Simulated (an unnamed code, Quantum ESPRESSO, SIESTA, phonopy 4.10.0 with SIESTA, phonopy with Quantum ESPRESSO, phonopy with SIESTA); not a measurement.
# MgSi3 (Fm-3m): frozen phonons in the unit cell, part 2 of 2

Wanted: relaxed cell and Γ modes of MgSi3 (Fm-3m), from more than one program.

Quantum ESPRESSO 7.5; DFT PBE, scalar-relativistic, plane waves, JTH PAW pseudopotentials (first level; the others are named where they enter).

So far. Step 5 (From forces to phonons, Quantum ESPRESSO PBE (own cell)): The lowest optical mode at Γ lies at 123 cm⁻¹. Step 6 (Forces on displaced atoms, SIESTA PBE DZP): The largest force components lie between 0.028 and 0.085 eV/Å.

The structure was built from a prototype and need not be the compound's stable phase.

**7. From forces to phonons, SIESTA PBE DZP**

Level of this step: DFT PBE, numerical atomic orbitals (DZP), PseudoDojo norm-conserving pseudopotentials converted to PSML (phonopy 4.10.0 with SIESTA).

Contents of phonons.py:

```python
import numpy as np
import phonopy

ph = phonopy.load('phonopy_disp.yaml', produce_fc=False, is_nac=False)
f = np.load('forces.npy')
ph.forces = f - f.mean(axis=1, keepdims=True)
ph.produce_force_constants()
ph.symmetrize_force_constants()
ph.run_qpoints([[0, 0, 0]])
print('THz', np.round(ph.qpoints.frequencies[0], 3))
ph.set_irreps([0, 0, 0], degeneracy_tolerance=0.05)
ph.show_irreps()
```

Run with:

```console
$ python phonons.py
```

The program printed:

```text
THz [-0.    -0.     0.     4.873  4.873  4.873  5.341  5.341  5.341  8.968
  8.968  8.968]

-------------------------------
  Irreducible representations
-------------------------------
q-point: [0. 0. 0.]
Point group: m-3m
Point group at q-point: m-3m

Original rotation matrices:

     1         2         3         4         5         6
 --------  --------  --------  --------  --------  --------
  1  0  0  -1  0  0   1  1  1  -1 -1 -1   0  1  0   0 -1  0
  0  1  0   0 -1  0   0  0 -1   0  0  1   1  0  0  -1  0  0
  0  0  1   0  0 -1  -1  0  0   1  0  0  -1 -1 -1   1  1  1

     7         8         9        10        11        12
 --------  --------  --------  --------  --------  --------
  0  0 -1   0  0  1   0  0  1   0  0 -1  -1  0  0   1  0  0
  1  1  1  -1 -1 -1  -1 -1 -1   1  1  1   0 -1  0   0  1  0
  0 -1  0   0  1  0   1  0  0  -1  0  0   1  1  1  -1 -1 -1

    13        14        15        16        17        18
 --------  --------  --------  --------  --------  --------
 -1 -1 -1   1  1  1   0 -1  0   0  1  0   0  0  1   0  0 -1
  0  0  1   0  0 -1  -1  0  0   1  0  0   0  1  0   0 -1  0
  0  1  0   0 -1  0   0  0 -1   0  0  1  -1 -1 -1   1  1  1

    19        20        21        22        23        24
 --------  --------  --------  --------  --------  --------
 -1  0  0   1  0  0  -1 -1 -1   1  1  1   0 -1  0   0  1  0
  0  0 -1   0  0  1   1  0  0  -1  0  0   1  1  1  -1 -1 -1
  0 -1  0   0  1  0   0  0  1   0  0 -1  -1  0  0   1  0  0

    25        26        27        28        29        30
 --------  --------  --------  --------  --------  --------
  1  0  0  -1  0  0   1  1  1  -1 -1 -1   0  1  0   0 -1  0
 -1 -1 -1   1  1  1   0 -1  0   0  1  0   0  0  1   0  0 -1
  0  1  0   0 -1  0   0  0 -1   0  0  1   1  0  0  -1  0  0

    31        32        33        34        35        36
 --------  --------  --------  --------  --------  --------
  0  0 -1   0  0  1  -1 -1 -1   1  1  1   0 -1  0   0  1  0
[...]
37        38        39        40        41        42
 --------  --------  --------  --------  --------  --------
[...]
43        44        45        46        47        48
 --------  --------  --------  --------  --------  --------
[...]
Transformation matrix:

-0.500  0.000 -0.500
 0.000  0.500  0.500
 0.500  0.500  0.000

Rotation matrices after transformation matrix:

     E         i        C4        S4       C4^2       sgh
 --------  --------  --------  --------  --------  --------
[...]
C4        S4       C4^2       sgh       C2        sgd
 --------  --------  --------  --------  --------  --------
[...]
C4^2       sgh       C2        sgd       C3        S6
 --------  --------  --------  --------  --------  --------
[...]
C2        sgd       C3        S6        C4        S4
 --------  --------  --------  --------  --------  --------
[...]
C3        S6        C2        sgd       C3        S6
 --------  --------  --------  --------  --------  --------
[...]
C4        S4        C3        S6        C4        S4
 --------  --------  --------  --------  --------  --------
[...]
0  1  0   0 -1  0   0  0  1   0  0 -1   0  0  1   0  0 -1
  1  0  0  -1  0  0   1  0  0  -1  0  0   0 -1  0   0  1  0

    C3        S6        C2        sgd       C3        S6
 --------  --------  --------  --------  --------  --------
  0 -1  0   0  1  0  -1  0  0   1  0  0   0 -1  0   0  1  0
  0  0  1   0  0 -1   0  0  1   0  0 -1   0  0 -1   0  0  1
 -1  0  0   1  0  0   0  1  0   0 -1  0   1  0  0  -1  0  0

    C2        sgd       C3        S6        C4        S4
 --------  --------  --------  --------  --------  --------
 -1  0  0   1  0  0   0  1  0   0 -1  0   1  0  0  -1  0  0
  0  0 -1   0  0  1   0  0 -1   0  0  1   0  0 -1   0  0  1
  0 -1  0   0  1  0  -1  0  0   1  0  0   0  1  0   0 -1  0

Character table:

  1 (  -0.000): T1u
    ( 3,   0.0) ( 3, 180.0) ( 1,   0.0) ( 1, 180.0) ( 1, 180.0) ( 1,   0.0)
    ( 1,   0.0) ( 1, 180.0) ( 1, 180.0) ( 1,   0.0) ( 1, 180.0) ( 1,   0.0)
    ( 1, 180.0) ( 1,   0.0) ( 1, 180.0) ( 1,   0.0) ( 0,   0.0) ( 0,   0.0)
    ( 1, 180.0) ( 1,   0.0) ( 0,   0.0) ( 0,   0.0) ( 1,   0.0) ( 1, 180.0)
    ( 0,   0.0) ( 0,   0.0) ( 1, 180.0) ( 1,   0.0) ( 0,   0.0) ( 0,   0.0)
    ( 1,   0.0) ( 1, 180.0) ( 0,   0.0) ( 0,   0.0) ( 1,   0.0) ( 1, 180.0)
    ( 0,   0.0) ( 0,   0.0) ( 1, 180.0) ( 1,   0.0) ( 0,   0.0) ( 0,   0.0)
    ( 1, 180.0) ( 1,   0.0) ( 0,   0.0) ( 0,   0.0) ( 1,   0.0) ( 1, 180.0)

  4 (   4.873): T1u
    ( 3,   0.0) ( 3, 180.0) ( 1,   0.0) ( 1, 180.0) ( 1, 180.0) ( 1,   0.0)
    ( 1,   0.0) ( 1, 180.0) ( 1, 180.0) ( 1,   0.0) ( 1, 180.0) ( 1,   0.0)
    ( 1, 180.0) ( 1,   0.0) ( 1, 180.0) ( 1,   0.0) ( 0,   0.0) ( 0,   0.0)
    ( 1, 180.0) ( 1,   0.0) ( 0,   0.0) ( 0,   0.0) ( 1,   0.0) ( 1, 180.0)
    ( 0,   0.0) ( 0,   0.0) ( 1, 180.0) ( 1,   0.0) ( 0,   0.0) ( 0,   0.0)
    ( 1,   0.0) ( 1, 180.0) ( 0,   0.0) ( 0,   0.0) ( 1,   0.0) ( 1, 180.0)
    ( 0,   0.0) ( 0,   0.0) ( 1, 180.0) ( 1,   0.0) ( 0,   0.0) ( 0,   0.0)
    ( 1, 180.0) ( 1,   0.0) ( 0,   0.0) ( 0,   0.0) ( 1,   0.0) ( 1, 180.0)

  7 (   5.341): T2g
[...]
10 (   8.968): T1u
    ( 3,   0.0) ( 3, 180.0) ( 1,   0.0) ( 1, 180.0) ( 1, 180.0) ( 1,   0.0)
    ( 1,   0.0) ( 1, 180.0) ( 1, 180.0) ( 1,   0.0) ( 1, 180.0) ( 1,   0.0)
    ( 1, 180.0) ( 1,   0.0) ( 1, 180.0) ( 1,   0.0) ( 0,   0.0) ( 0,   0.0)
    ( 1, 180.0) ( 1,   0.0) ( 0,   0.0) ( 0,   0.0) ( 1,   0.0) ( 1, 180.0)
    ( 0,   0.0) ( 0,   0.0) ( 1, 180.0) ( 1,   0.0) ( 0,   0.0) ( 0,   0.0)
    ( 1,   0.0) ( 1, 180.0) ( 0,   0.0) ( 0,   0.0) ( 1,   0.0) ( 1, 180.0)
    ( 0,   0.0) ( 0,   0.0) ( 1, 180.0) ( 1,   0.0) ( 0,   0.0) ( 0,   0.0)
    ( 1, 180.0) ( 1,   0.0) ( 0,   0.0) ( 0,   0.0) ( 1,   0.0) ( 1, 180.0)
```

Numbers from this step:

```
highest optical zone-centre mode (no LO-TO term) : 299.1 cm⁻¹
lowest optical zone-centre mode                  : 162.5 cm⁻¹
```

No LO-TO term; unit eigenvectors of the mass-weighted matrix. Modes at Γ, with each element's share of the kinetic energy:

```tsv
mode	frequency (cm⁻¹)	symmetry	Mg %	Si %
1	0.0	T1u	22	78
2	0.0	T1u	22	78
3	0.0	T1u	22	78
4	162.5	T1u	6	94
5	162.5	T1u	6	94
6	162.5	T1u	6	94
7	178.2	T2g	0	100
8	178.2	T2g	0	100
9	178.2	T2g	0	100
10	299.1	T1u	72	28
11	299.1	T1u	72	28
12	299.1	T1u	72	28
```

The highest optical mode goes from 249 cm⁻¹ in the first level to 299 cm⁻¹ in the same cell.

**8. The two compared: Quantum ESPRESSO PBE JTH PAW 50 (own cell) and SIESTA PBE DZP**

Both runs label their modes, so like is set beside like.

Numbers from this step:

```
root-mean-square difference : 41.01 cm⁻¹
largest difference          : 49.93 cm⁻¹
```

Optical modes, paired by symmetry label. Frequencies side by side, by row:

```tsv
q (reciprocal lattice)	mode	Quantum ESPRESSO PBE JTH PAW 50 (own cell) (cm⁻¹)	SIESTA PBE DZP (cm⁻¹)
0 0 0	4	123.1	162.5
0 0 0	5	123.1	162.5
0 0 0	6	123.1	162.5
0 0 0	7	146.5	178.2
0 0 0	8	146.5	178.2
0 0 0	9	146.5	178.2
0 0 0	10	249.2	299.1
0 0 0	11	249.2	299.1
0 0 0	12	249.2	299.1
```

The largest difference on the solved modes is 49.9 cm⁻¹, 20 % of the first level's highest frequency, on a mode that goes from 249 to 299 cm⁻¹. With one functional a miss of this size is no scatter between programs: it points to the atomic-orbital basis or the pseudopotentials of the second run.

**9. All levels side by side**

Results are set side by side.

Optical modes at the zone centre, no LO-TO term. Levels:

```tsv
level	volume (Å³/atom)	highest (cm⁻¹)	median (cm⁻¹)	lowest optical (cm⁻¹)	imaginary modes
Quantum ESPRESSO PBE JTH PAW 50 (own cell)	16.41	249.2	146.5	123.1	0
SIESTA PBE DZP	16.41	299.1	178.2	162.5	0
```

The highest mode spans 249.2 to 299.1 cm⁻¹ over the rows.

**10. Summary of results**

* space group after relaxation: Fm-3m
* highest and lowest optical mode, Quantum ESPRESSO PBE JTH PAW 50 (own cell): 249 and 123 cm⁻¹
* highest and lowest optical mode, SIESTA PBE DZP: 299 and 162 cm⁻¹
* highest optical zone-centre mode (no LO-TO term) (first level): 249.2 cm⁻¹

What this shows: With Quantum ESPRESSO PBE the optical modes of MgSi3 at the zone centre run from 123 to 249 cm⁻¹, so it is stable at Γ. In the first level's cell, SIESTA PBE DZP misses Quantum ESPRESSO PBE JTH PAW 50 by 16 % of its highest frequency (root mean square). No row of the table has an imaginary mode at the zone centre; other wavevectors were not solved. These are harmonic frequencies at zero temperature: anharmonic shifts and linewidths and thermal expansion are left out. In a metal the frequencies hang on the k mesh and the smearing, most of all near Kohn anomalies. The structure is a hypothetical one, built on a prototype. The electrons are smeared by 0.1 eV in the forces, which acts like an electron temperature; in a metal or semimetal, modes can move by several per cent with it and with the k mesh.

Measured cost of this study's runs, whether or not they are used above (PBE, MgSi3, 4 atoms), all on 4 threads of Intel Xeon at 2.70GHz, shared host:

| program | run | k-mesh | cutoff | basis | supercell | wall time |
| --- | --- | --- | --- | --- | --- | --- |
| unnamed code | SCF | 6×6×6 | 420 eV | – | – | 0.57 s |

[Host names and launcher messages were left out of these logs when they were recorded.]

[Logs are printed without paths, hosts, clocks, repeated set-up lines and the standing remarks that a program may print on its own settings, such as how far it seeks lower states.]

[Hosts, paths, dates, database ids (printed as entryN), source tags and the programs' standing remarks are cut or masked in the printed files.]
